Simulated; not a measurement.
# Au/LiH/Au: the effect of an inserted layer, part 2 of 6

What does a monolayer at the interface do to tunnelling in Au/LiH/Au? Both electrodes are Au fcc(111); the barrier is LiH rock salt(111) (Li and Li faces). In the first transport cell, after relaxation, the nearest pair of electrode and barrier is Au–Li at 2.46 Å, along the normal, at the lower face and Au–Li at 2.46 Å, along the normal, at the upper one. Added layers are forced onto the same net, whatever their own spacing. All share a net of side 2.942 Å, which strains the lower electrode by +0.0 % and the barrier by +3.8 %, against typed lattice constants near PBE's. The first steps treat the bulk electrodes alone.

PBE DFT, plane waves, PAW files (the session's first sound run).

So far: Starting point; The strained electrode.

### 3. Relaxation, 17 atoms, spin none

System of this step: Au/LiH/Au. The cell holds 17 atoms: 8 Au, 5 Li and 4 H. Cell: a = 2.942 Å, b = 2.942 Å, c = 44.806 Å, α = 90.0°, β = 90.0°, γ = 120.0°. Vacuum lies along c.

The starting distances are typed guesses, too rough for a quantity that is exponential in distance. A short slab in vacuum serves: only the barrier and the layers next to it are taken over, and later cells can add or drop layers in the barrier's middle. The dipole correction removes the field that unlike faces would set up across the vacuum.

Contents of input.yaml:

```yaml
crystal:
  lattice:
    - [2.942, 0.0, 0.0]
    - [-1.471, 2.5478467379, 0.0]
    - [0.0, 0.0, 44.8063831749]
  atoms:
    - { symbol: Au, position: [0.0, 0.0, 0.1785459891] }
    - { symbol: Au, position: [0.33333333, 0.66666667, 0.2321438891] }
    - { symbol: Au, position: [0.66666667, 0.33333333, 0.2857417891] }
    - { symbol: Au, position: [0.0, 0.0, 0.3393396891] }
    - { symbol: Li, position: [0.0, 0.0, 0.3993757779] }
    - { symbol: H, position: [0.33333333, 0.66666667, 0.4245318334] }
    - { symbol: Li, position: [0.66666667, 0.33333333, 0.4496878889] }
    - { symbol: H, position: [0.0, 0.0, 0.4748439445] }
    - { symbol: Li, position: [0.33333333, 0.66666667, 0.5] }
    - { symbol: H, position: [0.66666667, 0.33333333, 0.5251560555] }
    - { symbol: Li, position: [0.0, 0.0, 0.5503121111] }
    - { symbol: H, position: [0.33333333, 0.66666667, 0.5754681666] }
    - { symbol: Li, position: [0.66666667, 0.33333333, 0.6006242221] }
    - { symbol: Au, position: [0.66666667, 0.33333333, 0.6606603109] }
    - { symbol: Au, position: [0.0, 0.0, 0.7142582109] }
    - { symbol: Au, position: [0.33333333, 0.66666667, 0.7678561109] }
    - { symbol: Au, position: [0.66666667, 0.33333333, 0.8214540109] }
kpoints:
  mp_grid: { grid: [12, 12, 1] }
scf:
  occupations: { method: fermi_dirac, width: 0.1 }
  max_iter: 150
hamiltonian:
  xc: pbe
efield:
  axis: 3
  dipole_correction: true
relax:
  f_tol: 0.04
  max_steps: 60
output:
  forces: true
```

The run is started by

```
$ dft run input.yaml --threads 4 --pin off --max-ram 10240MiB --backend cpu --events-out ev --progress --plain --runs-dir out
```

Numbers of over 12 decimals in the logs are rounded to 6 here.

Log:

```text
[...]
Crystal: 17 atoms, lattice volume = 335.858 Å³
Basis set: ecut = 420 eV, 6461 PW (Γ), exchange–correlation on 40×40×600 points (8 copies of the dense FFT grid, shifted against one another)
Bands: 103, of which v1, the nominal top of the filled ones, is band 86 counted from 1 (85 counted from 0)
Symmetry: 6 space group operations
k-points: 19 of 144 (time reversal used)
[...]
SCF iter   1: F=—  HF=-106284.381181 eV  |F-HF|=—  |Δ(HF+E_count)|=         —  Δρ=2.78e-3  dr2=1.80e0  ethr=1.77e-3  p=0.000 e·Å  D=2.26e-13 V/Å  ΔV_dip=-0.00 eV  dr2_dipole=4.40e-6  V_vac-E_F(+/−)=4.69/4.69 eV  ⟨swp⟩=7.8  Hψ=8055  notcnv=0  defer=64
efield: sawtooth ramp at fractional position 0.9500 (placed from the atoms, in the widest stretch of the axis that holds none; the zero of the levels goes with the place), width 0.1000; the density the first Hamiltonian is built on has a dipole p = 0.000 e·Å; the dipole correction subtracts the counter field D = 2.26e-13 V/Å, which shifts the + side's vacuum level by -0.00 eV against the − side's; the planar-averaged density in the ramp window peaks in size at 1.5e-4 e/Å³
[...]
SCF iter   2: F=—  HF=-106284.359961 eV  |F-HF|=—  |Δ(HF+E_count)|=   2.12e-2  Δρ=2.42e-3  dr2=1.32e0  ethr=1.05e-3  p=0.000 e·Å  D=2.38e-5 V/Å  ΔV_dip=-0.00 eV  dr2_dipole=1.75e-5  V_vac-E_F(+/−)=5.20/5.20 eV  ⟨swp⟩=2.7  Hψ=2464  notcnv=0  defer=98
[...]
SCF iter   8: F=-106284.315994 eV  HF=-106284.315995 eV  |F-HF|=1.04e-6  |Δ(HF+E_count)|=   1.94e-6  Δρ=1.21e-5  dr2=1.20e-6  ethr=2.34e-8  p=-0.000 e·Å  D=-2.40e-6 V/Å  ΔV_dip=0.00 eV  dr2_dipole=9.30e-11  V_vac-E_F(+/−)=5.17/5.17 eV  ⟨swp⟩=4.4  Hψ=5743  notcnv=0
SCF 1 converged in 8 iterations: F = -106284.315994 eV  dr2 = 1.20e-6
[...]
relax step   1: F+E_penalty+E_count = -106284.31599415 eV  Δ(F+E_penalty+E_count) = +0.000e0 eV  max|allowed force component| = 6.001e-1 eV/Å  Δτ_max = 0.0000 Å  (8 SCF iters, dr2 threshold 4.00e-5 eV, accepted)
[...]
SCF iter   1: F=—  HF=-106284.450829 eV  |F-HF|=—  |Δ(HF+E_count)|=         —  Δρ=8.17e-3  dr2=8.60e-1  ethr=4.47e-4  p=-0.000 e·Å  D=-2.40e-6 V/Å  ΔV_dip=0.00 eV  dr2_dipole=2.10e-9  V_vac-E_F(+/−)=5.26/5.26 eV  ⟨swp⟩=1.1  Hψ=7455  notcnv=0  defer=98
efield: sawtooth ramp at fractional position 0.9500 (handed on by an earlier solve), width 0.1000; the density the first Hamiltonian is built on has a dipole p = -0.000 e·Å; the dipole correction subtracts the counter field D = -2.40e-6 V/Å, which shifts the + side's vacuum level by +0.00 eV against the − side's; the planar-averaged density in the ramp window peaks in size at 1.6e-5 e/Å³
eigensolver tolerance schedule calibrated: the retry pair's looser diagonalisation under-reported the residual by θ = 0.11 (0.13/decade); ethr = c·dr2/N_el runs at the constant in force after the calibration composes with the one it found (an armed cap, an earlier calibration), c = 5.8e-2
[...]
SCF iter   2: F=—  HF=-106284.361734 eV  |F-HF|=—  |Δ(HF+E_count)|=   8.91e-2  Δρ=3.17e-3  dr2=6.77e-2  ethr=2.89e-4  p=0.000 e·Å  D=1.12e-5 V/Å  ΔV_dip=-0.00 eV  dr2_dipole=2.02e-6  V_vac-E_F(+/−)=5.24/5.24 eV  ⟨swp⟩=2.5  Hψ=2953  notcnv=0  defer=98
[...]
SCF iter   6: F=-106284.348969 eV  HF=-106284.348977 eV  |F-HF|=8.05e-6  |Δ(HF+E_count)|=   1.10e-5  Δρ=2.93e-5  dr2=1.03e-5  ethr=7.58e-9  p=-0.000 e·Å  D=-1.24e-7 V/Å  ΔV_dip=0.00 eV  dr2_dipole=5.97e-10  V_vac-E_F(+/−)=5.22/5.22 eV  ⟨swp⟩=3.1  Hψ=7259  notcnv=0
SCF 2 converged in 6 iterations: F = -106284.348969 eV  dr2 = 1.03e-5
[...]
relax step   2: F+E_penalty+E_count = -106284.34896858 eV  Δ(F+E_penalty+E_count) = -3.297e-2 eV  max|allowed force component| = 6.950e-1 eV/Å  Δτ_max = 0.1915 Å  (6 SCF iters, dr2 threshold 2.25e-5 eV, accepted)
SCF iter   1: F=—  HF=-106284.460878 eV  |F-HF|=—  |Δ(HF+E_count)|=         —  Δρ=3.04e-3  dr2=1.81e-1  ethr=8.14e-4  p=-0.000 e·Å  D=-1.25e-7 V/Å  ΔV_dip=0.00 eV  dr2_dipole=1.24e-8  V_vac-E_F(+/−)=5.18/5.18 eV  ⟨swp⟩=4.1  Hψ=4316  notcnv=0  defer=86
[...]
SCF iter   5: F=-106284.448213 eV  HF=-106284.448234 eV  |F-HF|=2.04e-5  |Δ(HF+E_count)|=   6.90e-6  Δρ=4.89e-5  dr2=2.62e-5  ethr=1.77e-8  p=0.000 e·Å  D=2.61e-6 V/Å  ΔV_dip=-0.00 eV  dr2_dipole=1.18e-11  V_vac-E_F(+/−)=5.20/5.20 eV  ⟨swp⟩=3.1  Hψ=7479  notcnv=0
SCF 3 converged in 5 iterations: F = -106284.448213 eV  dr2 = 2.62e-5
relax step   3: F+E_penalty+E_count = -106284.44821321 eV  Δ(F+E_penalty+E_count) = -9.924e-2 eV  max|allowed force component| = 9.761e-2 eV/Å  Δτ_max = 0.0751 Å  (5 SCF iters, dr2 threshold 3.02e-5 eV, accepted)
SCF iter   1: F=—  HF=-106284.455327 eV  |F-HF|=—  |Δ(HF+E_count)|=         —  Δρ=1.04e-3  dr2=1.13e-2  ethr=1.39e-4  p=0.000 e·Å  D=2.60e-6 V/Å  ΔV_dip=-0.00 eV  dr2_dipole=1.70e-8  V_vac-E_F(+/−)=5.19/5.19 eV  ⟨swp⟩=3.3  Hψ=3679  notcnv=0  defer=98
[...]
SCF iter   6: F=-106284.453979 eV  HF=-106284.453979 eV  |F-HF|=1.78e-8  |Δ(HF+E_count)|=   1.55e-7  Δρ=2.39e-6  dr2=4.74e-8  ethr=5.85e-11  p=0.000 e·Å  D=7.71e-7 V/Å  ΔV_dip=-0.00 eV  dr2_dipole=6.55e-13  V_vac-E_F(+/−)=5.20/5.20 eV  ⟨swp⟩=4.8  Hψ=6570  notcnv=0
SCF 4 converged in 6 iterations: F = -106284.453979 eV  dr2 = 4.74e-8
relax step   4: F+E_penalty+E_count = -106284.45397869 eV  Δ(F+E_penalty+E_count) = -5.765e-3 eV  max|allowed force component| = 1.436e-2 eV/Å  Δτ_max = 0.0311 Å  (6 SCF iters, accepted)
SCF converged after 6 iterations
Free energy (F): -106284.453979 eV
[...]
Internal energy: -106284.323812 eV  (E = F + TS)
E sigma→0 (E₀):  -106284.388895 eV
Entropy (-TS):   -0.130167 eV (-7.657 meV/atom)
Fermi energy:    7.340083 eV
Dipole field:    D = -0.000000 V/Å  (p = -0.000000 e·Å, saw-weighted, corrected)
Work function:   Φ+ = 5.1967 eV   Φ− = 5.1968 eV
Levels:          The Fermi level and band energies are counted from a zero that moves with the ramp; work functions are not
[...]
--- Forces (eV/Å), atoms counted from 1 ---
  atom   1  Au     0.00000000     0.00000000    -0.00162983
  atom   2  Au     0.00000000     0.00000000    -0.00824083
  atom   3  Au     0.00000000     0.00000000     0.01055555
  atom   4  Au     0.00000000     0.00000000    -0.01435992
  atom   5  Li     0.00000000     0.00000000     0.00283251
  atom   6  H      0.00000000     0.00000000    -0.00063245
  atom   7  Li    -0.00000000     0.00000000     0.01052199
  atom   8  H      0.00000000     0.00000000     0.00242028
  atom   9  Li    -0.00000000     0.00000000     0.00000230
  atom  10  H      0.00000000     0.00000000    -0.00242920
  atom  11  Li    -0.00000000     0.00000000    -0.01051161
  atom  12  H      0.00000000     0.00000000     0.00062618
  atom  13  Li     0.00000000     0.00000000    -0.00288900
  atom  14  Au     0.00000000     0.00000000     0.01430403
  atom  15  Au     0.00000000     0.00000000    -0.01055480
  atom  16  Au     0.00000000     0.00000000     0.00824085
  atom  17  Au     0.00000000     0.00000000     0.00174193
  max |Σ_I F_I| component: 2.04e-6 eV/Å
--- Relaxed structure (4 steps of the walk, 4 accepted, 0 SCFs on fresh bases) ---
  F+E_penalty+E_count = -106284.45397869 eV   max|allowed force component| = 1.436e-2 eV/Å
  atoms:
    - { symbol: Au, position: [-1.0180246086292679e-17, -6.530723672745074e-18, 0.179630] }
    - { symbol: Au, position: [0.333333, 0.666667, 0.233910] }
    - { symbol: Au, position: [0.666667, 0.333333, 0.287043] }
[...]
- { symbol: Li, position: [-1.0180246086292679e-17, -6.530723672745074e-18, 0.397318] }
    - { symbol: H, position: [0.333333, 0.666667, 0.422350] }
    - { symbol: Li, position: [0.666667, 0.333333, 0.448688] }
    - { symbol: H, position: [-1.0180246086292679e-17, -6.530723672745074e-18, 0.474166] }
    - { symbol: Li, position: [0.333333, 0.666667, 0.500000] }
    - { symbol: H, position: [0.666667, 0.333333, 0.525835] }
[...]
- { symbol: H, position: [0.333333, 0.666667, 0.577650] }
    - { symbol: Li, position: [0.666667, 0.333333, 0.602683] }
    - { symbol: Au, position: [0.666667, 0.333333, 0.657690] }
[...]
- { symbol: Au, position: [0.333333, 0.666667, 0.766089] }
    - { symbol: Au, position: [0.666667, 0.333333, 0.820368] }
```

Wall time 40 s (4 threads of Arm Neoverse V2, shared host); peak memory 1.2 GiB.

Step by step:

```tsv
step	energy less that of the first step (eV)	largest force component (eV/Å)
1	0.0000	0.6001
2	-0.0330	0.6950
3	-0.1322	0.0976
4	-0.1380	0.0144
```

Forces are held to the 6 operations that the run works with; a distortion that breaks them can't arise in this run.

The atoms that moved most (Å):

```tsv
atom	dx	dy	dz	length
Au4	0.000	0.000	0.133	0.133
Au14	0.000	0.000	-0.133	0.133
H12	0.000	0.000	0.098	0.098
H6	0.000	0.000	-0.098	0.098
Li13	0.000	0.000	0.092	0.092
Li5	0.000	0.000	-0.092	0.092
Au16	0.000	0.000	-0.079	0.079
Au2	0.000	0.000	0.079	0.079
```

The relaxed structure:

```cif
data_structure
_symmetry_space_group_name_H-M 'P 1'
_symmetry_Int_Tables_number 1
_cell_length_a 2.9420
_cell_length_b 2.9420
_cell_length_c 44.8064
_cell_angle_alpha 90.000
_cell_angle_beta 90.000
_cell_angle_gamma 120.000
_cell_volume 335.86
loop_
_atom_site_label
_atom_site_type_symbol
_atom_site_fract_x
_atom_site_fract_y
_atom_site_fract_z
_atom_site_occupancy
Au1 Au 0.00000 0.00000 0.17963 1
Au2 Au 0.33333 0.66667 0.23391 1
Au3 Au 0.66667 0.33333 0.28704 1
Au4 Au 0.00000 0.00000 0.34231 1
Li5 Li 0.00000 0.00000 0.39732 1
H6 H 0.33333 0.66667 0.42235 1
Li7 Li 0.66667 0.33333 0.44869 1
H8 H 0.00000 0.00000 0.47417 1
Li9 Li 0.33333 0.66667 0.50000 1
H10 H 0.66667 0.33333 0.52584 1
Li11 Li 0.00000 0.00000 0.55131 1
H12 H 0.33333 0.66667 0.57765 1
Li13 Li 0.66667 0.33333 0.60268 1
Au14 Au 0.66667 0.33333 0.65769 1
Au15 Au 0.00000 0.00000 0.71296 1
Au16 Au 0.33333 0.66667 0.76609 1
Au17 Au 0.66667 0.33333 0.82037 1
```

This step gave:

* free energy: -106284.4540 eV
* Fermi energy: 7.340 eV
* work function, upper face: 5.197 eV
* work function, lower face: 5.197 eV
* dipole moment: -1.28e-7 e·Å
* dipole field: -6.90e-8 V/Å

The largest force component on a free atom ends at 0.014 eV/Å. The work functions of the outer faces are 5.20 and 5.20 eV.

[end of part 2 of 6]

[Logs are printed without paths, hosts, clocks, repeated set-up lines and the standing remarks that a program may print on its own settings, such as how far it seeks lower states.]

[Hosts, paths, dates, database ids (printed as entryN), source tags and the programs' standing remarks are cut or masked in the printed files.]
